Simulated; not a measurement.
# Is the response still linear at 0.5 V/Å? 2H-CrOS monolayer

The dipole of a slab grows in proportion to a weak field along its normal. Does the weak-field slope carry to a strong field?

How it was computed: unnamed code, plane waves with PAW datasets (the program's set soft_2), PBE-D3(BJ); atoms held at their relaxed places, 18 Å of vacuum, dipole correction, cell area 6.85 Å², 18×18 k-points, smearing 0.05 eV. Without field the slab has a gap of 0.27 eV.

| run | field (V/Å) | dipole (e·Å) |
| --- | --- | --- |
| run 1 | −0.10 | −0.10974 |
| run 2 | 0.00 | −0.09370 |
| run 3 | 0.10 | −0.07765 |
| run 4 | 0.50 | ? |

**Question.** What value belongs in the row marked “?”, and how far can the other rows tell?

A least-squares line through the 3 rows shown has slope 0.160450 and intercept −0.093697; no row lies more than 0.00001 e·Å off it. A perfect conductor with that slope would be 180.95 × 0.16045 / 6.85 = 4.24 Å thick. At 0.50 it gives 0.160450 × 0.50 + (−0.093697) = −0.01347 e·Å, beyond the rows fitted. Rounding and scatter of the rows alone allow about ±0.00002 e·Å there.

The run itself gives −0.01316 e·Å: a miss of +0.00031 e·Å. That is under 1 % of the induced dipole, so the response is still linear.

Caveats: Ions are held, so this is the electronic response. Of the series that stay linear within 1 %, this collection keeps about one in seven, and it keeps all that bend. With a small gap or none the response hangs on mesh and smearing, which were not varied here.

Measured cost of this study's runs, whether or not they are used above (CrSO, 3 atoms), all on 2 threads of Arm Neoverse V2, shared host:

| run | level | k-mesh | cutoff | runs | wall time |
| --- | --- | --- | --- | --- | --- |
| cell relaxation | PBE-D3(BJ) | 12×12×1 | 420 eV | 1 | 26 s |
| SCF, bands and DOS | PBE-D3(BJ) | 18×18×1 | 420 eV | 2 | 18 to 19 s each |
| SCF and bands | PBE-D3(BJ) | 18×18×1 | 420 eV | 3 | 10 s each |
| SCF | LDA | 12×12×1 | 420 eV | 2 | 4.5 s each |
| SCF | PBE | 12×12×1 | 420 eV | 2 | 4.5 to 4.6 s each |
| SCF | r2SCAN | 12×12×1 | 500 eV | 2 | 8 to 9 s each |
| SCF | HSE06 | 12×12×1 | 420 eV | 2 | 74 to 75 s each |
